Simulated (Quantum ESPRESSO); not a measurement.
# CdH2 (invented, CdI2 type): deformation potentials from strained cells, part 2 of 3

Aim: how do the band edges of CdH2 (invented, CdI2 type) move and split under small strains? The cell was relaxed beforehand at this level; its volume lies 16.4 % under that of the starting entry.

Quantum ESPRESSO 7.5; DFT PBE, scalar-relativistic, plane waves, SG15 norm-conserving pseudopotentials.

So far. Step 2 (Ground state): At this level the gap is 1.63 eV on the k-mesh of the self-consistent run, which can miss the band edges. Step 3 (Effective masses): The refined gap is 1.601 eV, 33 meV under the value on the ground-state mesh, which misses an extremum.

## (8) Ground state of the strained cell: along x, +1 %

A stretch along x gives the potentials and stresses for that axis.

The cell differs from the one that the last finished run ended in (a 3.138 → 3.201 Å, b 3.138 → 3.178 Å, c 5.105 → 5.156 Å, γ 120.0 → 120.2°).

Input file relax.in:

```
 &control
    calculation='relax',
    prefix='x',
    outdir='./tmp',
    pseudo_dir='./pseudo',
    tprnfor=.true.,
    tstress=.true.,
    forc_conv_thr=1.5d-04,
    etot_conv_thr=1.0d-06,
    nstep=40,
 /
 &system
    ibrav=0,
    nat=3,
    ntyp=2,
    ecutwfc=60.0,
    occupations='fixed',
    nbnd=13,
 /
 &electrons
    conv_thr=1.0d-10,
    mixing_beta=0.7,
    electron_maxstep=100,
 /
 &ions
 /
ATOMIC_SPECIES
 Cd    112.4140  Cd.upf
 H       1.0080  H.upf
CELL_PARAMETERS angstrom
     3.201367651    0.000000000    0.000000000
    -1.600683825    2.745015557    0.000000000
     0.000000000    0.000000000    5.156278578
ATOMIC_POSITIONS crystal
 Cd     0.000000000   0.000000000   0.000000000
 H      0.333333333   0.666666667   0.197676118
 H      0.666666667   0.333333333   0.802323882
K_POINTS automatic
 9 9 4 0 0 0
```

Command:

```sh
OMP_NUM_THREADS=1 mpirun -n 4 pw.x -nk 4 -in relax.in > relax.out
```

Log:

```text
[banner, memory and clock lines left out]
Program PWSCF v.7.5

     Message from routine setup:
     using ibrav=0 with symmetry is DISCOURAGED, use correct ibrav instead

     G-vector sticks info

     bravais-lattice index     =            0
     lattice parameter (alat)  =       6.0497  a.u.
     unit-cell volume          =     305.7830 (a.u.)^3
     number of atoms/cell      =            3
     number of atomic types    =            2
     number of electrons       =        22.00
[...]
bfgs converged in   8 scf cycles and   7 bfgs steps
     (criteria: energy <  1.0E-06 Ry, force <  1.5E-04 Ry/Bohr)

     End of BFGS Geometry Optimization

     Final energy             =    -313.1149387199 Ry

     File ./tmp/x.bfgs deleted, as requested
Begin final coordinates

ATOMIC_POSITIONS (crystal)
[...]
H                0.3328281829        0.6656563668        0.1960357906
H                0.6671718171        0.3343436332        0.8039642094
End final coordinates

     XML data file, charge density, pseudopotentials, collected wavefunctions
[key lines of the parts left out:]
!    total energy              =    -313.11493872 Ry
convergence has been achieved in   3 iterations
```

Run time: 50 s. Hardware: 4 MPI ranks of Arm Neoverse V1, shared host; peak memory 0.14 GiB.

Step by step:

```
step  energy less that of the first step (eV)  largest force (eV/Å)
   1                                   0.0000                0.0296
   2                                   0.0000                0.0275
   3                                  -0.0001                0.0253
   4                                  -0.0001                0.0220
   5                                  -0.0002                0.0170
   6                                  -0.0002                0.0095
   7                                  -0.0003                0.0015
   8                                  -0.0003                0.0014
```

Final coordinates:

```cif
data_structure
_symmetry_space_group_name_H-M 'P 1'
_symmetry_Int_Tables_number 1
_cell_length_a 3.2014
_cell_length_b 3.1776
_cell_length_c 5.1563
_cell_angle_alpha 90.000
_cell_angle_beta 90.000
_cell_angle_gamma 120.247
_cell_volume 45.31
loop_
_atom_site_label
_atom_site_type_symbol
_atom_site_fract_x
_atom_site_fract_y
_atom_site_fract_z
_atom_site_occupancy
Cd1 Cd 0.00000 0.00000 0.00000 1
H2 H 0.33283 0.66566 0.19604 1
H3 H 0.66717 0.33434 0.80396 1
```

From the first step to the last the energy fell by 0.000 eV, and the largest move was 0.009 Å (H3 and 1 other atom alike).

## (9) Strained cell: along x, +1 %

Input file bands.in:

```
 &control
  verbosity = 'high'
    calculation='bands',
    prefix='x',
    outdir='./tmp',
    pseudo_dir='./pseudo',
 /
 &system
  nbnd = 17
    ibrav=0,
    nat=3,
    ntyp=2,
    ecutwfc=60.0,
    occupations='fixed',
 /
 &electrons
  diago_full_acc = .true.
  diago_thr_init = 1.0d-9
    conv_thr=1.0d-10,
    mixing_beta=0.7,
    electron_maxstep=100,
 /
 ATOMIC_SPECIES
 Cd    112.4140  Cd.upf
 H       1.0080  H.upf
CELL_PARAMETERS angstrom
     3.201367651    0.000000000    0.000000000
    -1.600683825    2.745015557    0.000000000
     0.000000000    0.000000000    5.156278578
ATOMIC_POSITIONS crystal
 Cd     0.000000000   0.000000000   0.000000000
 H      0.332828183   0.665656367   0.196035791
 H      0.667171817   0.334343633   0.803964209
K_POINTS crystal
 4
   0.333333333  0.333333333  0.000000000 1
  -0.472561171  0.236280585  0.000000000 1
  -0.236280585 -0.236280585  0.000000000 1
  -0.236280585  0.472561171  0.000000000 1
```

Command:

```sh
OMP_NUM_THREADS=1 mpirun -n 4 pw.x -nk 4 -in bands.in > bands.out
```

Log:

```text
[banner, memory and clock lines left out]
Program PWSCF v.7.5

     Atomic positions and unit cell read from directory:
     ./tmp/x.save/

     Message from routine setup:
     using ibrav=0 with symmetry is DISCOURAGED, use correct ibrav instead

     G-vector sticks info

     bravais-lattice index     =            0
     lattice parameter (alat)  =       6.0497  a.u.
     unit-cell volume          =     305.7830 (a.u.)^3
     number of atoms/cell      =            3
     number of atomic types    =            2
     number of electrons       =        22.00
[...]
-2.1094   3.9298   3.9409   6.7373  11.9351  11.9540  12.4652  15.7691
    15.8154

          k =-0.4726-0.0000 0.0000 (  2395 PWs)   bands (ev):

   -96.4763 -57.5297 -57.5234 -57.5117  -3.0288  -2.5717  -2.5161  -2.2862
[...]
18.3323

          k =-0.2363-0.4133 0.0000 (  2393 PWs)   bands (ev):

[...]
18.3265

          k =-0.2363 0.4133 0.0000 (  2393 PWs)   bands (ev):

   -96.4763 -57.5319 -57.5219 -57.5116  -3.0481  -2.5508  -2.5248  -2.2811
    -2.0119   1.2838   5.1936   8.4028  10.5388  12.4259  13.8838  15.0062
    18.3265

     XML data file, pseudopotentials, collected wavefunctions
```

Wall time 1 s (4 MPI ranks); peak memory 0.14 GiB.

From the highest filled level of the list; bands 1 to 11 are filled. Levels at the listed points:

```
     k1       k2  k3  band 9 (eV)  band 10 (eV)  band 11 (eV)  band 12 (eV)  band 13 (eV)  band 14 (eV)
 0.3333   0.3333   0       -7.303        -1.264        -1.253         1.544         6.741          6.76
-0.4726   0.2363   0       -7.216        -3.937       -0.0511         3.243         5.325         7.213
-0.2363  -0.2363   0       -7.205         -3.91             0         3.209         5.345         7.232
-0.2363   0.4726   0       -7.205         -3.91             0         3.209         5.345         7.232
```

## (10) Ground state of the strained cell: along x, -1 %

The same strain reversed: the difference of the two runs gives the linear term.

The cell differs from the one that the last finished run ended in (a 3.201 → 3.138 Å, b 3.178 → 3.162 Å, γ 120.2 → 119.8°).

relax.in: that of step 8 with these lines changed.

```diff
@@ -30,4 +30,4 @@
 CELL_PARAMETERS angstrom
-     3.201367651    0.000000000    0.000000000
-    -1.600683825    2.745015557    0.000000000
+     3.137974232    0.000000000    0.000000000
+    -1.568987116    2.745015557    0.000000000
      0.000000000    0.000000000    5.156278578
```

Command:

```sh
OMP_NUM_THREADS=1 mpirun -n 4 pw.x -nk 4 -in relax.in > relax.out
```

Log:

```text
[banner, memory and clock lines left out]
Program PWSCF v.7.5

     Message from routine setup:
     using ibrav=0 with symmetry is DISCOURAGED, use correct ibrav instead

     G-vector sticks info

     bravais-lattice index     =            0
     lattice parameter (alat)  =       5.9299  a.u.
     unit-cell volume          =     299.7279 (a.u.)^3
     number of atoms/cell      =            3
     number of atomic types    =            2
     number of electrons       =        22.00
[...]
bfgs converged in   8 scf cycles and   7 bfgs steps
     (criteria: energy <  1.0E-06 Ry, force <  1.5E-04 Ry/Bohr)

     End of BFGS Geometry Optimization

     Final energy             =    -313.1148969288 Ry

     File ./tmp/x.bfgs deleted, as requested
Begin final coordinates

ATOMIC_POSITIONS (crystal)
[...]
H                0.3337436275        0.6674872560        0.1993291021
H                0.6662563725        0.3325127440        0.8006708979
End final coordinates

     XML data file, charge density, pseudopotentials, collected wavefunctions
[key lines of the parts left out:]
!    total energy              =    -313.11489693 Ry
convergence has been achieved in   3 iterations
```

The job ended after 50 s (4 MPI ranks; peak memory 0.14 GiB; 3.3 min of CPU time).

Step by step:

```
step  energy less that of the first step (eV)  largest force (eV/Å)
   1                                   0.0000                0.0301
   2                                   0.0000                0.0279
   3                                  -0.0001                0.0256
   4                                  -0.0001                0.0221
   5                                  -0.0002                0.0169
   6                                  -0.0002                0.0091
   7                                  -0.0003                0.0018
   8                                  -0.0003                0.0017
```

Final coordinates:

```xyz
3
Lattice="3.1380 0.0000 0.0000 -1.5690 2.7450 0.0000 0.0000 0.0000 5.1563" Properties=species:S:1:pos:R:3 pbc="T T T"
Cd    0.0000    0.0000    0.0000
H     0.0000    1.8323    1.0278
H     1.5690    0.9128    4.1285
```

First to last step the energy falls by 0.000 eV; the largest move, 0.009 Å, is that of H3 and 1 other atom alike.

## (11) Strained cell: along x, -1 %

bands.in: that of step 9 with these lines changed.

```diff
@@ -26,4 +26,4 @@
 CELL_PARAMETERS angstrom
-     3.201367651    0.000000000    0.000000000
-    -1.600683825    2.745015557    0.000000000
+     3.137974232    0.000000000    0.000000000
+    -1.568987116    2.745015557    0.000000000
      0.000000000    0.000000000    5.156278578
@@ -31,4 +31,4 @@
  Cd     0.000000000   0.000000000   0.000000000
- H      0.332828183   0.665656367   0.196035791
- H      0.667171817   0.334343633   0.803964209
+ H      0.333743628   0.667487256   0.199329102
+ H      0.666256372   0.332512744   0.800670898
 K_POINTS crystal
```

Command:

```sh
OMP_NUM_THREADS=1 mpirun -n 4 pw.x -nk 4 -in bands.in > bands.out
```

Log:

```text
[banner, memory and clock lines left out]
Program PWSCF v.7.5

     Atomic positions and unit cell read from directory:
     ./tmp/x.save/

     Message from routine setup:
     using ibrav=0 with symmetry is DISCOURAGED, use correct ibrav instead

     G-vector sticks info

     bravais-lattice index     =            0
     lattice parameter (alat)  =       5.9299  a.u.
     unit-cell volume          =     299.7279 (a.u.)^3
     number of atoms/cell      =            3
     number of atomic types    =            2
     number of electrons       =        22.00
[...]
-1.9044   4.1765   4.1872   7.0551  12.1341  12.1505  12.7345  16.0335
    16.0780

          k =-0.4726-0.0000 0.0000 (  2363 PWs)   bands (ev):

   -96.2772 -57.3393 -57.3267 -57.3117  -2.8993  -2.3643  -2.3584  -2.0880
[...]
18.6482

          k =-0.2363-0.4052 0.0000 (  2344 PWs)   bands (ev):

[...]
18.6388

          k =-0.2363 0.4052 0.0000 (  2344 PWs)   bands (ev):

   -96.2773 -57.3370 -57.3281 -57.3118  -2.8797  -2.3854  -2.3490  -2.0935
    -1.8125   1.4578   5.3894   8.7619  10.7794  12.5602  14.1573  15.3376
    18.6388

     XML data file, pseudopotentials, collected wavefunctions
```

The job ended after 1 s (4 MPI ranks; peak memory 0.14 GiB).

From the highest filled level of the list; bands 1 to 11 are filled. Levels at the listed points:

```
     k1       k2  k3  band 9 (eV)  band 10 (eV)  band 11 (eV)  band 12 (eV)  band 13 (eV)  band 14 (eV)
 0.3333   0.3333   0       -7.346        -1.265        -1.254         1.614         6.693         6.709
-0.4726   0.2363   0       -7.243        -3.955             0         3.291         5.358         7.135
-0.2363  -0.2363   0       -7.254        -3.984       -0.0521          3.32         5.338         7.119
-0.2363   0.4726   0       -7.254        -3.984       -0.0521          3.32         5.338         7.119
```

## (12) Ground state of the strained cell: along z, +1 %

A stretch along z gives the potentials and stresses for that axis.

The cell differs from the one that the last finished run ended in (a 3.138 → 3.170 Å, b 3.162 → 3.170 Å, c 5.156 → 5.208 Å, γ 119.8 → 120.0°).

relax.in: that of step 10 with these lines changed.

```diff
@@ -30,5 +30,5 @@
 CELL_PARAMETERS angstrom
-     3.137974232    0.000000000    0.000000000
-    -1.568987116    2.745015557    0.000000000
-     0.000000000    0.000000000    5.156278578
+     3.169670941    0.000000000    0.000000000
+    -1.584835470    2.745015557    0.000000000
+     0.000000000    0.000000000    5.207841364
 ATOMIC_POSITIONS crystal
```

Command:

```sh
OMP_NUM_THREADS=1 mpirun -n 4 pw.x -nk 4 -in relax.in > relax.out
```

Log:

```text
[banner, memory and clock lines left out]
Program PWSCF v.7.5

     Message from routine setup:
     using ibrav=0 with symmetry is DISCOURAGED, use correct ibrav instead

     G-vector sticks info

     bravais-lattice index     =            0
     lattice parameter (alat)  =       5.9898  a.u.
     unit-cell volume          =     305.7830 (a.u.)^3
     number of atoms/cell      =            3
     number of atomic types    =            2
     number of electrons       =        22.00
[...]
bfgs converged in   8 scf cycles and   7 bfgs steps
     (criteria: energy <  1.0E-06 Ry, force <  1.5E-04 Ry/Bohr)

     End of BFGS Geometry Optimization

     Final energy             =    -313.1150006238 Ry

     File ./tmp/x.bfgs deleted, as requested
Begin final coordinates

ATOMIC_POSITIONS (crystal)
[...]
H                0.3333333330        0.6666666670        0.1957166905
H                0.6666666670        0.3333333330        0.8042833095
End final coordinates

     XML data file, charge density, pseudopotentials, collected wavefunctions
[key lines of the parts left out:]
!    total energy              =    -313.11500062 Ry
convergence has been achieved in   1 iterations
```

The job ended after 23 s (4 MPI ranks; peak memory 0.14 GiB).

## (13) Strained cell: along z, +1 %

bands.in: that of step 11 with these lines changed.

```diff
@@ -26,9 +26,9 @@
 CELL_PARAMETERS angstrom
-     3.137974232    0.000000000    0.000000000
-    -1.568987116    2.745015557    0.000000000
-     0.000000000    0.000000000    5.156278578
+     3.169670941    0.000000000    0.000000000
+    -1.584835470    2.745015557    0.000000000
+     0.000000000    0.000000000    5.207841364
 ATOMIC_POSITIONS crystal
  Cd     0.000000000   0.000000000   0.000000000
- H      0.333743628   0.667487256   0.199329102
- H      0.666256372   0.332512744   0.800670898
+ H      0.333333333   0.666666667   0.195716690
+ H      0.666666667   0.333333333   0.804283310
 K_POINTS crystal
```

Command:

```sh
OMP_NUM_THREADS=1 mpirun -n 4 pw.x -nk 4 -in bands.in > bands.out
```

Log:

```text
[banner, memory and clock lines left out]
Program PWSCF v.7.5

     Atomic positions and unit cell read from directory:
     ./tmp/x.save/

     Message from routine setup:
     using ibrav=0 with symmetry is DISCOURAGED, use correct ibrav instead

     G-vector sticks info

     bravais-lattice index     =            0
     lattice parameter (alat)  =       5.9898  a.u.
     unit-cell volume          =     305.7830 (a.u.)^3
     number of atoms/cell      =            3
     number of atomic types    =            2
     number of electrons       =        22.00
[...]
-2.1161   3.9532   3.9532   6.7939  11.9046  11.9046  12.4375  15.8029
    15.8029

          k =-0.4726-0.0000 0.0000 (  2401 PWs)   bands (ev):

   -96.4866 -57.5441 -57.5348 -57.5216  -3.0738  -2.5776  -2.5469  -2.2970
[...]
18.3663

          k =-0.2363-0.4092 0.0000 (  2401 PWs)   bands (ev):

[...]
18.3663

          k =-0.2363 0.4092 0.0000 (  2401 PWs)   bands (ev):

   -96.4866 -57.5441 -57.5348 -57.5216  -3.0738  -2.5776  -2.5469  -2.2970
    -2.0212   1.2678   5.1735   8.4794  10.5242  12.3678  13.8747  15.0189
    18.3663

     XML data file, pseudopotentials, collected wavefunctions
```

It took 1 s on 4 MPI ranks; peak memory 0.14 GiB.

From the highest filled level of the list; bands 1 to 11 are filled. Levels at the listed points:

```
     k1       k2  k3  band 9 (eV)  band 10 (eV)  band 11 (eV)  band 12 (eV)  band 13 (eV)  band 14 (eV)
 0.3333   0.3333   0        -7.29         -1.22         -1.22          1.62         6.731         6.731
-0.4726   0.2363   0       -7.195        -3.906             0         3.306         5.351         7.194
-0.2363  -0.2363   0       -7.195        -3.906             0         3.306         5.351         7.194
-0.2363   0.4726   0       -7.195        -3.906             0         3.306         5.351         7.194
```

## (14) Ground state of the strained cell: along z, -1 %

The same strain reversed: the difference of the two runs gives the linear term.

The cell differs from the one that the last finished run ended in (c 5.208 → 5.105 Å).

relax.in: that of step 12 with these lines changed.

```diff
@@ -32,3 +32,3 @@
     -1.584835470    2.745015557    0.000000000
-     0.000000000    0.000000000    5.207841364
+     0.000000000    0.000000000    5.104715792
 ATOMIC_POSITIONS crystal
```

Command:

```sh
OMP_NUM_THREADS=1 mpirun -n 4 pw.x -nk 4 -in relax.in > relax.out
```

Log:

```text
[banner, memory and clock lines left out]
Program PWSCF v.7.5

     Message from routine setup:
     using ibrav=0 with symmetry is DISCOURAGED, use correct ibrav instead

     G-vector sticks info

     bravais-lattice index     =            0
     lattice parameter (alat)  =       5.9898  a.u.
     unit-cell volume          =     299.7279 (a.u.)^3
     number of atoms/cell      =            3
     number of atomic types    =            2
     number of electrons       =        22.00
[...]
bfgs converged in   8 scf cycles and   7 bfgs steps
     (criteria: energy <  1.0E-06 Ry, force <  1.5E-04 Ry/Bohr)

     End of BFGS Geometry Optimization

     Final energy             =    -313.1149706707 Ry

     File ./tmp/x.bfgs deleted, as requested
Begin final coordinates

ATOMIC_POSITIONS (crystal)
[...]
H                0.3333333330        0.6666666670        0.1996380162
H                0.6666666670        0.3333333330        0.8003619838
End final coordinates

     XML data file, charge density, pseudopotentials, collected wavefunctions
[key lines of the parts left out:]
!    total energy              =    -313.11497067 Ry
convergence has been achieved in   1 iterations
```

It took 22 s on 4 MPI ranks; peak memory 0.14 GiB.

[end of part 2 of 3]

[Launcher and loader lines and one remark on files are left out of these logs.]

[Logs are printed without paths, hosts, clocks, repeated set-up lines and the standing remarks that a program may print on its own settings, such as how far it seeks lower states.]

[Hosts, paths, dates, database ids (printed as entryN), source tags and the programs' standing remarks are cut or masked in the printed files.]
